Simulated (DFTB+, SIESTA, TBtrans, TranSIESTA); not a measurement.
# Transport through benzoquinonedithiolate between two C chains (relaxed at zero bias, lead layers held), part 3 of 5

Aim: how much does the transmission of benzoquinonedithiolate between two C chains (relaxed at zero bias, lead layers held) hang on the level of theory, and what does each level cost? The current runs along the third cell vector; the first and last atoms are layers of the leads.

SIESTA 5.4.2, TranSIESTA 5.4.2, TBtrans 5.4.2, DFTB+ 25.1 with libNEGF and DFTB+ 25.1; PBE, numerical atomic orbitals (DZP), PseudoDojo norm-conserving files converted to PSML; other levels are named step by step (the session's first sound run).

So far. Step 3 (The electrode): SIESTA lists orbital radii in bohr. The longest on the lead's atoms, 5.44 bohr, is 2.88 Å, so two such orbitals overlap up to 5.75 Å; the nearest atoms of layers two apart are 8.96 Å apart. The projectors of the pseudopotentials let the Hamiltonian reach a little farther than the overlap. Step 4 (Self-consistent junction, 0 V): The open region is not held to a fixed charge; it ends 0.064 electron under neutrality, which can shift levels.

**5. Transmission at zero bias, case PBE, DZP**

This step: PBE, numerical atomic orbitals (DZP), PseudoDojo norm-conserving files converted to PSML; open system by non-equilibrium Green functions (TBtrans 5.4.2).

T(E) comes from the Green function of the saved Hamiltonian with both leads attached, energy by energy.

Input file TBT.fdf:

```
TS.Voltage 0 eV
%block TBT.k
  1 0 0 0.0
  0 1 0 0.0
  0 0 1 0.0
%endblock TBT.k
%block TBT.Contour.line
  from -2.0125 eV to 2.0125 eV
  delta 0.025 eV
  method mid-rule
%endblock TBT.Contour.line
TBT.T.Bulk true
TBT.DOS.Gf true
TBT.T.Eig 3
TBT.Elecs.Eta 0.0001 eV
TBT.DOS.A true
TBT.Current.Orb true
%include DEV.fdf
```

Launch:

```sh
OMP_NUM_THREADS=1 mpirun -n 2 tbtrans TBT.fdf > dzp.tbt0.out
```

Output:

```text
[set-up: chosen lines alone; mixer, timer, moment and ruler lines and repeats of a warning are left out throughout]
                           *  WELCOME TO TBtrans  *
reinit: Reading from file TBT.fdf
reinit: System Label: DEV
tbt: Number of transport k-points = 1
tbt: Electronic temperature (reference)             =  300.0000 K
tbt: No applied bias
tbt:           >> Electrodes <<
tbt: >> Left
tbt:   Chemical shift                               =    0.000000 eV
tbt:   Electronic temperature                       =  300.000000 K
tbt:   Electrode self-energy imaginary Eta          =  0.1000E-03 eV
tbt: >> Right
tbt:   Chemical shift                               =    0.000000 eV
tbt:   Electronic temperature                       =  300.000000 K
tbt:   Electrode self-energy imaginary Eta          =  0.1000E-03 eV
ts:              >> TBtrans contour <<
 Left principal cell is perfect!
 Right principal cell is perfect!
Region (16): [A]-device
  [ 7 -- 22 ]
  [ 1 -- 6 ]
  [ 7 -- 11 ]
  [ 23 -- 28 ]
  [ 18 -- 22 ]
Region (3): [TRI] device region
tbt: [memory] sum of electrode and sparse: 2.264 MB
tbt: Estimated file size of DEV.TBT.nc: 17.162 MB
[...]
Currents (ensure entire Fermi function window):
Left -> Right, V [V] / I [A]:  0.00000     V /  0.00000     A
Left -> Right, V [V] / P [W]:  0.00000     V /  0.00000     W
```

Wall time 4.4 s (2 MPI ranks of Intel Xeon Platinum 8375C at 2.90GHz (Ice Lake), shared host); peak memory 0.19 GiB.

Numbers from this step:

```
transmission at the Fermi level : 0.02647
open channels of the lead       : 2.000
conductance                     : 0.02969 G₀
thermopower                     : -71.80 μV/K
```

One spin. The transmission by energy, zero at the Fermi level:

energy (eV), transmission and a bar:
```
   -2.000       0.54 ############
   -1.800       0.47 ##########
   -1.725       1.36 ##############################
   -1.600       1.24 ###########################
   -1.550       1.29 #############################
   -1.400       0.78 #################
   -1.200       0.28 ######
   -1.000       0.13 ###
   -0.800       0.06 #
   -0.600       0.03 #
   -0.400       0.01 
   -0.200       0.01 
    0.000       0.03 
    0.200       0.21 ####
    0.375       1.00 ######################
    0.400       0.97 #####################
    0.600       0.33 #######
    0.800       0.17 ####
    1.000       0.12 ##
    1.200       0.10 ##
    1.400       0.10 ##
    1.600       0.10 ##
    1.800       0.12 ##
    2.000       0.15 ###
```

Mulliken DOS an atom, one spin over height of the atomic layer and energy from the Fermi level.

Ten even steps from '_' (0.00 states/eV) to '@' (1.46 states/eV), each cell a mean:
```
________________________
________________________
________________________
________________________
________________________
________________________
________________________
________________________
________......__________
________....::..________
__..________________..__
__..________________..__
__..________________..__
__..________________..__
__..________________..__
__..________________..__
____..____________..____
____..____________..____
..__..__..__..____..__..
..__..__::__::____..__..
____....@@..@@::__..____
____..__..________..____
```
Columns: height of the atomic layer (Å) from 8.40 to 19.9 (not evenly spaced); rows upwards: energy from the Fermi level (eV) from -2 to 2.

One spin. The open channels of the lead stays at 2.00 for energy from -2 to 2 eV.

The density of states, device has structure finer than the step of the table below, so its rows give means over 0.1 eV, whole bins alone (the curve runs from -2 to 2 eV). Peaks (eV: height): -1.75: 18.7, 0.35: 3.29.

One spin; device region. The density of states, device by energy, zero at the Fermi level; means over each step:

| energy (eV) | density of states, device (states/eV) |
| --- | --- |
| -1.9 | 1.95 |
| -1.8 | 6.00 |
| -1.7 | 7.03 |
| -1.6 | 3.17 |
| -1.5 | 3.22 |
| -1.4 | 2.55 |
| -1.3 | 1.90 |
| -1.2 | 1.53 |
| -1.1 | 1.30 |
| -1.0 | 1.15 |
| -0.9 | 1.04 |
| -0.8 | 0.953 |
| -0.7 | 0.886 |
| -0.6 | 0.833 |
| -0.5 | 0.791 |
| -0.4 | 0.762 |
| -0.3 | 0.746 |
| -0.2 | 0.746 |
| -0.1 | 0.772 |
| 0.0 | 0.846 |
| 0.1 | 1.03 |
| 0.2 | 1.54 |
| 0.3 | 2.70 |
| 0.4 | 2.93 |
| 0.5 | 1.71 |
| 0.6 | 1.08 |
| 0.7 | 0.828 |
| 0.8 | 0.714 |
| 0.9 | 0.655 |
| 1.0 | 0.622 |
| 1.1 | 0.605 |
| 1.2 | 0.596 |
| 1.3 | 0.594 |
| 1.4 | 0.597 |
| 1.5 | 0.603 |
| 1.6 | 0.614 |
| 1.7 | 0.629 |
| 1.8 | 0.648 |
| 1.9 | 0.672 |

Eigenchannel transmission against energy, zero at the Fermi level:

| energy (eV) | channel 1 | channel 2 |
| --- | --- | --- |
| -2.000 | 0.451 | 0.0862 |
| -1.900 | 0.440 | 0.104 |
| -1.800 | 0.412 | 0.0550 |
| -1.700 | 0.839 | 0.371 |
| -1.600 | 0.923 | 0.322 |
| -1.500 | 0.942 | 0.268 |
| -1.400 | 0.560 | 0.215 |
| -1.300 | 0.285 | 0.168 |
| -1.200 | 0.156 | 0.127 |
| -1.100 | 0.0946 | 0.0942 |
| -1.000 | 0.0688 | 0.0614 |
| -0.900 | 0.0489 | 0.0425 |
| -0.800 | 0.0338 | 0.0308 |
| -0.700 | 0.0231 | 0.0223 |
| -0.600 | 0.0179 | 0.0137 |
| -0.500 | 0.0142 | 0.00728 |
| -0.400 | 0.0115 | 0.00282 |
| -0.300 | 0.00948 | 3.4e-4 |
| -0.200 | 0.00794 | 4.8e-4 |
| -0.100 | 0.00674 | 0.00532 |
| 0.000 | 0.0207 | 0.00579 |
| 0.100 | 0.0649 | 0.00503 |
| 0.200 | 0.205 | 0.00441 |
| 0.300 | 0.654 | 0.00390 |
| 0.400 | 0.966 | 0.00348 |
| 0.500 | 0.558 | 0.00313 |
| 0.600 | 0.323 | 0.00284 |
| 0.700 | 0.217 | 0.00259 |
| 0.800 | 0.164 | 0.00237 |
| 0.900 | 0.134 | 0.00219 |
| 1.000 | 0.116 | 0.00203 |
| 1.100 | 0.105 | 0.00189 |
| 1.200 | 0.0979 | 0.00177 |
| 1.300 | 0.0945 | 0.00167 |
| 1.400 | 0.0937 | 0.00157 |
| 1.500 | 0.0953 | 0.00149 |
| 1.600 | 0.0992 | 0.00143 |
| 1.700 | 0.106 | 0.00136 |
| 1.800 | 0.115 | 0.00131 |
| 1.900 | 0.129 | 0.00127 |
| 2.000 | 0.148 | 0.00123 |

The conductance is 0.0297 G0. That is a thermal mean; T at the Fermi level itself gives 0.0265 G0. The largest eigenchannels at the Fermi level pass 0.021 and 0.0058. The thermopower is negative, since T(E) rises through the Fermi level. By hand: With G0 = 2e²/h = 77.48 µS, G = 0.0297 × 77.48 µS = 2.30 µS, a resistance of 435 kΩ. Mott's formula S = −(π²k²T/3e) d ln T/dE has the factor 7.33 µV/K × eV at 300 K; T(−0.05 eV) = 0.01726 and T(+0.05 eV) = 0.04236 give a slope of 8.98 per eV and S ≈ -65.8 µV/K, against -71.8 from the full integral. The shot noise follows from the channels: F = ΣT(1 − T)/ΣT = 0.0260 / 0.0265 = 0.98.

**6. The junction at zero bias**

This step: PBE, numerical atomic orbitals (SZ), PseudoDojo norm-conserving files converted to PSML; open system by non-equilibrium Green functions (TranSIESTA 5.4.2).

Changed here: basis SZ. A smaller basis is cheaper as a rule and a larger one more complete; the conductance shows what that is worth. The electrode was run again at this level first.

Input file DEV.fdf:

```
SystemLabel DEV
NumberOfAtoms 28
NumberOfSpecies 4
%block ChemicalSpeciesLabel
  1 6 C
  2 16 S
  3 1 H
  4 8 O
%endblock ChemicalSpeciesLabel
LatticeConstant 1.0 Ang
%block LatticeVectors
  11.724386 0.000000 0.000000
  0.000000 9.000000 0.000000
  0.000000 0.000000 28.249898
%endblock LatticeVectors
AtomicCoordinatesFormat Ang
%block AtomicCoordinatesAndAtomicSpecies
  5.862193 4.500000 0.640000 1
  5.862193 4.500000 1.920000 1
  5.862193 4.500000 3.200000 1
  5.862193 4.500000 4.480000 1
  5.862193 4.500000 5.760000 1
  5.862193 4.500000 7.040000 1
  5.748912 4.499999 8.396525 1
  5.658521 4.499997 9.683265 1
  4.698009 4.499995 11.080398 2
  7.718759 4.499994 12.343942 3
  5.554449 4.499995 12.672541 1
  6.874952 4.499995 13.064197 1
  3.272815 4.499997 13.392577 4
  4.465449 4.499996 13.740945 1
  7.258948 4.499996 14.508954 1
  8.451563 4.499998 14.857317 4
  4.849437 4.499996 15.185697 1
  6.169935 4.499997 15.577346 1
  4.005629 4.499996 15.905952 3
  7.026382 4.499999 17.169497 2
  6.065857 4.499999 18.566675 1
  5.975476 4.500000 19.853337 1
  5.862193 4.500000 21.209898 1
  5.862193 4.500000 22.489898 1
  5.862193 4.500000 23.769898 1
  5.862193 4.500000 25.049898 1
  5.862193 4.500000 26.329898 1
  5.862193 4.500000 27.609898 1
%endblock AtomicCoordinatesAndAtomicSpecies
XC.Functional GGA
XC.Authors PBE
PAO.BasisSize SZ
PAO.EnergyShift 0.01 Ry
PAO.SplitNorm 0.15
Mesh.Cutoff 300 Ry
ElectronicTemperature 300 K
Spin non-polarized
MaxSCFIterations 200
SCF.MustConverge true
SCF.DM.Tolerance 0.002
SCF.H.Tolerance 0.03 eV
TS.SCF.DM.Tolerance 0.0001
TS.SCF.H.Tolerance 2.205e-04 Ry
SCF.Mixer.Method Pulay
SCF.Mixer.Weight 0.1
SCF.Mixer.History 10
WriteMullikenPop 1
%block kgrid.MonkhorstPack
  1 0 0 0.0
  0 1 0 0.0
  0 0 6 0.0
%endblock kgrid.MonkhorstPack
%block TS.Elecs
  Left
  Right
%endblock TS.Elecs
%block TS.Elec.Left
  HS ELEC.TSHS
  DM-init bulk
  chemical-potential Left
  semi-inf-direction -A3
  electrode-position 1
  bulk true
  Eta 0.0001 eV
  Out-of-core true
  tbt.Out-of-core false
%endblock TS.Elec.Left
%block TS.Elec.Right
  HS ELEC.TSHS
  DM-init bulk
  chemical-potential Right
  semi-inf-direction +A3
  electrode-position end -1
  bulk true
  Eta 0.0001 eV
  Out-of-core true
  tbt.Out-of-core false
%endblock TS.Elec.Right
%block TS.ChemPots
  Left
  Right
%endblock TS.ChemPots
%block TS.ChemPot.Left
  mu V/2
  contour.eq
    begin
      C-Left
      T-Left
    end
%endblock TS.ChemPot.Left
%block TS.Contour.C-Left
  part circle
  from -40.0 eV + V/2 to -10 kT + V/2
  points 25
  method g-legendre
%endblock TS.Contour.C-Left
%block TS.Contour.T-Left
  part tail
  from prev to inf
  points 10
  method g-fermi
%endblock TS.Contour.T-Left
%block TS.ChemPot.Right
  mu -V/2
  contour.eq
    begin
      C-Right
      T-Right
    end
%endblock TS.ChemPot.Right
%block TS.Contour.C-Right
  part circle
  from -40.0 eV - V/2 to -10 kT - V/2
  points 25
  method g-legendre
%endblock TS.Contour.C-Right
%block TS.Contour.T-Right
  part tail
  from prev to inf
  points 10
  method g-fermi
%endblock TS.Contour.T-Right
TS.Elecs.Neglect.Principal true
TS.Contours.Eq.Pole 2.5 eV
%block TS.Contours.nEq
  neq
%endblock TS.Contours.nEq
%block TS.Contour.nEq.neq
  part line
  from -|V|/2 - 5 kT to |V|/2 + 5 kT
  delta 0.02 eV
  method mid-rule
%endblock TS.Contour.nEq.neq
SaveElectrostaticPotential true
DM.UseSaveDM true
SolutionMethod transiesta
TS.Voltage 0 eV
TS.SCF.dQ.Converge false
TS.Contours.nEq.Eta 0.005 eV
```

Launch:

```sh
OMP_NUM_THREADS=1 mpirun -n 2 siesta DEV.fdf > szp.scf0.out
```

Output:

```text
[...]
initatomlists: Number of atoms, orbitals, and projectors:     28   106   248
siesta: k-grid: Number of k-points = 4
ts: Voltage                                         =    0.0000 Volts
Attempting to read DM, EDM from TSDE file... Failed...
Attempting to read DM from file... Failed...
InitMesh: MESH = 128 x 96 x 300 = 3686400
[...]
iscf     Eharris(eV)        E_KS(eV)     FreeEng(eV)     dDmax    Ef(eV) dHmax(eV)
[...]
ts-scf:    9    -6159.757766    -6159.773260    -6159.773260  0.000274 -7.755545  0.005534
ts-q:    64.639    22.639     1.192    22.639     1.192 -0.338E+00
ts-scf:   10    -6159.779270    -6159.776107    -6159.776107  0.000358 -7.755545  0.004439
ts-q:    64.638    22.639     1.192    22.639     1.192 -0.338E+00
ts-scf:   11    -6159.765854    -6159.771117    -6159.771117  0.000148 -7.755545  0.001834
ts-q:    64.639    22.639     1.192    22.639     1.192 -0.338E+00
ts-scf:   12    -6159.774858    -6159.772939    -6159.772939  0.000074 -7.755545  0.001546
[...]
SCF Convergence by DM+H criterion
max |DM_out - DM_in|         :     0.0000742813
max |H_out - H_in|      (eV) :     0.0015458824
     Q(TS) - Q(dev)          :    -0.3382403047
SCF cycle converged after 12 iterations
Total charge                  [Q]  :    113.66176
Excess charge                [dQ]  : -3.38240E-01
siesta:         Total =   -5052.581270
siesta:         Fermi =      -7.755545
dhscf: Vacuum level (max, mean) =    0.075996   -0.367717 eV
Job completed
```

Run time: 29 s. Hardware: 2 MPI ranks; peak memory 0.74 GiB.

The run finished with changed settings (basis = "SZ"); it serves as a test.

The cycle met its tolerances with 0.34 electrons missing, so this case is not a sound solution and its transmission is not used. The charge balance is the check that shows it.

Side by side:

| quantity | this run | sound run | difference |
| --- | --- | --- | --- |
| orbitals | 106 | 348 | -242 |
| excess charge of the open region (e) | -0.338 | -0.0637 | -0.274 |

The two runs differ clearly in the excess charge of the open region: -0.338 e against -0.0637 e.

**7. Transmission at zero bias**

This step: PBE, numerical atomic orbitals (SZ), PseudoDojo norm-conserving files converted to PSML; open system by non-equilibrium Green functions (TBtrans 5.4.2).

TBT.fdf is that of step 5.

Launch:

```sh
OMP_NUM_THREADS=1 mpirun -n 2 tbtrans TBT.fdf > szp.tbt0.out
```

Output:

```text
[set-up: chosen lines alone; mixer, timer, moment and ruler lines and repeats of a warning are left out throughout]
                           *  WELCOME TO TBtrans  *
reinit: Reading from file TBT.fdf
reinit: System Label: DEV
tbt: Number of transport k-points = 1
tbt: Electronic temperature (reference)             =  300.0000 K
tbt: No applied bias
tbt:           >> Electrodes <<
tbt: >> Left
tbt:   Chemical shift                               =    0.000000 eV
tbt:   Electronic temperature                       =  300.000000 K
tbt:   Electrode self-energy imaginary Eta          =  0.1000E-03 eV
tbt: >> Right
tbt:   Chemical shift                               =    0.000000 eV
tbt:   Electronic temperature                       =  300.000000 K
tbt:   Electrode self-energy imaginary Eta          =  0.1000E-03 eV
ts:              >> TBtrans contour <<
 Left principal cell is perfect!
 Right principal cell is perfect!
Region (16): [A]-device
  [ 7 -- 22 ]
  [ 1 -- 6 ]
  [ 7 -- 11 ]
  [ 23 -- 28 ]
  [ 18 -- 22 ]
Region (3): [TRI] device region
tbt: [memory] sum of electrode and sparse: 230.906 kB
tbt: Estimated file size of DEV.TBT.nc: 1.794 MB
[...]
Currents (ensure entire Fermi function window):
Left -> Right, V [V] / I [A]:  0.00000     V /  0.00000     A
Left -> Right, V [V] / P [W]:  0.00000     V /  0.00000     W
```

Wall time 0.95 s (2 MPI ranks); peak memory 0.2 GiB.

The run finished with changed settings (basis = "SZ"); it serves as a test.

The cycle met its tolerances with 0.34 electrons missing, so this case is not a sound solution and its transmission is not used. The charge balance is the check that shows it.

The two runs compared:

| quantity | this run | sound run | difference |
| --- | --- | --- | --- |
| transmission at the Fermi level | 0.014161 | 0.026468 | -0.0123 |
| open channels of the lead | 1.9996 | 1.9996 | -2.6e-5 |
| conductance (G₀) | 0.014893 | 0.029688 | -0.0148 |
| thermopower (μV/K) | -19.667 | -71.797 | 52.1 |

The two runs differ clearly in the thermopower: -19.7 μV/K against -71.8 μV/K.

**8. The source contact**

This step: DFTB with the mio-1-1 Slater-Koster set, self-consistent charges, non-equilibrium Green functions with a Poisson solver (DFTB+ 25.1 with libNEGF).

Changed here: DFTB, mio. A cheaper Hamiltonian on the same geometry shows what the approximation costs. DFTB+ wants the junction with two more principal layers on either side as contacts, as in geo.gen. Each contact's Hamiltonian, charges and Fermi level come from a bulk run of its two layers; for a wire the k-points stand on the first axis by the program's rule. The drain runs alike.

Input file dftb_in.hsd:

```
Geometry = GenFormat {
  <<< "geo.gen"
}
Transport {
  Device {
    AtomRange = 1 28
    FirstLayerAtoms = 1 7 23
  }
  Contact {
    Id = "source"
    AtomRange = 29 40
  }
  Contact {
    Id = "drain"
    AtomRange = 41 52
  }
  Task = ContactHamiltonian {
    ContactId = "source"
  }
}
Hamiltonian = DFTB {
  SCC = Yes
  SccTolerance = 1e-05
  MaxSccIterations = 250
  Mixer = Broyden {
    MixingParameter = 0.05
  }
  SlaterKosterFiles = Type2FileNames {
    Prefix = "skf/"
    Separator = "-"
    Suffix = ".skf"
  }
  MaxAngularMomentum {
    C = "p"
    S = "d"
    H = "s"
    O = "p"
  }
  TruncateSKRange = {
    SKMaxDistance [Angstrom] = 5.76
    HardCutoff = Yes
  }
  Filling = Fermi {
    Temperature [K] = 300
  }
  KPointsAndWeights = SupercellFolding {
    24 0 0
    0 1 0
    0 0 1
    0.5 0.0 0.0
  }
}
ParserOptions {
  ParserVersion = 14
}
```

Input file geo.gen:

```
52 C
  C S H O
   1 1     5.862193     4.500000     0.640000
   2 1     5.862193     4.500000     1.920000
   3 1     5.862193     4.500000     3.200000
   4 1     5.862193     4.500000     4.480000
   5 1     5.862193     4.500000     5.760000
   6 1     5.862193     4.500000     7.040000
   7 1     5.748912     4.499999     8.396525
   8 1     5.658521     4.499997     9.683265
   9 2     4.698009     4.499995    11.080398
  10 3     7.718759     4.499994    12.343942
  11 1     5.554449     4.499995    12.672541
  12 1     6.874952     4.499995    13.064197
  13 4     3.272815     4.499997    13.392577
  14 1     4.465449     4.499996    13.740945
  15 1     7.258948     4.499996    14.508954
  16 4     8.451563     4.499998    14.857317
  17 1     4.849437     4.499996    15.185697
  18 1     6.169935     4.499997    15.577346
  19 3     4.005629     4.499996    15.905952
  20 2     7.026382     4.499999    17.169497
  21 1     6.065857     4.499999    18.566675
  22 1     5.975476     4.500000    19.853337
  23 1     5.862193     4.500000    21.209898
  24 1     5.862193     4.500000    22.489898
  25 1     5.862193     4.500000    23.769898
  26 1     5.862193     4.500000    25.049898
  27 1     5.862193     4.500000    26.329898
  28 1     5.862193     4.500000    27.609898
  29 1     5.862193     4.500000    -7.040000
  30 1     5.862193     4.500000    -5.760000
  31 1     5.862193     4.500000    -4.480000
  32 1     5.862193     4.500000    -3.200000
  33 1     5.862193     4.500000    -1.920000
  34 1     5.862193     4.500000    -0.640000
  35 1     5.862193     4.500000   -14.720000
  36 1     5.862193     4.500000   -13.440000
  37 1     5.862193     4.500000   -12.160000
  38 1     5.862193     4.500000   -10.880000
  39 1     5.862193     4.500000    -9.600000
  40 1     5.862193     4.500000    -8.320000
  41 1     5.862193     4.500000    28.889898
  42 1     5.862193     4.500000    30.169898
  43 1     5.862193     4.500000    31.449898
  44 1     5.862193     4.500000    32.729898
  45 1     5.862193     4.500000    34.009898
  46 1     5.862193     4.500000    35.289898
  47 1     5.862193     4.500000    36.569898
  48 1     5.862193     4.500000    37.849898
  49 1     5.862193     4.500000    39.129898
  50 1     5.862193     4.500000    40.409898
  51 1     5.862193     4.500000    41.689898
  52 1     5.862193     4.500000    42.969898
```

Launch:

```sh
OMP_NUM_THREADS=2 dftb+ > mio11.source.out
```

Output:

```text
|  DFTB+ development version (commit: a23bfb2)
[...]
WARNING!
-> Artificially truncating the SK table, this is normally a bad idea!
[...]
WARNING!
-> Dipole printed for extended system : value printed is not well defined
[...]
Mode:                        Static calculation
Self consistent charges:     Yes
SCC-tolerance:                 0.100000E-04
Max. scc iterations:                    250
[...]
Electronic solver:           Relatively robust
Mixer:                       Broyden mixer
[...]
Included shells:             C:  s, p
                             S:  s, p, d
                             H:  s
                             O:  s, p
[...]
***  Geometry step: 0
 iSCC Total electronic   Diff electronic      SCC error
[...]
1   -0.21738390E+02    0.00000000E+00    0.13322676E-13
Total Energy:                      -20.2736049057 H         -551.6729 eV
Extrapolated to 0K:                -20.2736692847 H         -551.6746 eV
Total Mermin free energy:          -20.2737336637 H         -551.6764 eV
[...]
shiftcont_source.bin written to file
```

This step gave:

```
Fermi energy : -4.966 eV
```

[end of part 3 of 5]

[Logs are printed without paths, hosts, clocks, repeated set-up lines and the standing remarks that a program may print on its own settings, such as how far it seeks lower states.]

[Hosts, paths, dates, database ids (printed as entryN), source tags and the programs' standing remarks are cut or masked in the printed files.]

[The hand estimate by Mott's formula is printed only where it lies within 25 % of the full integral.]
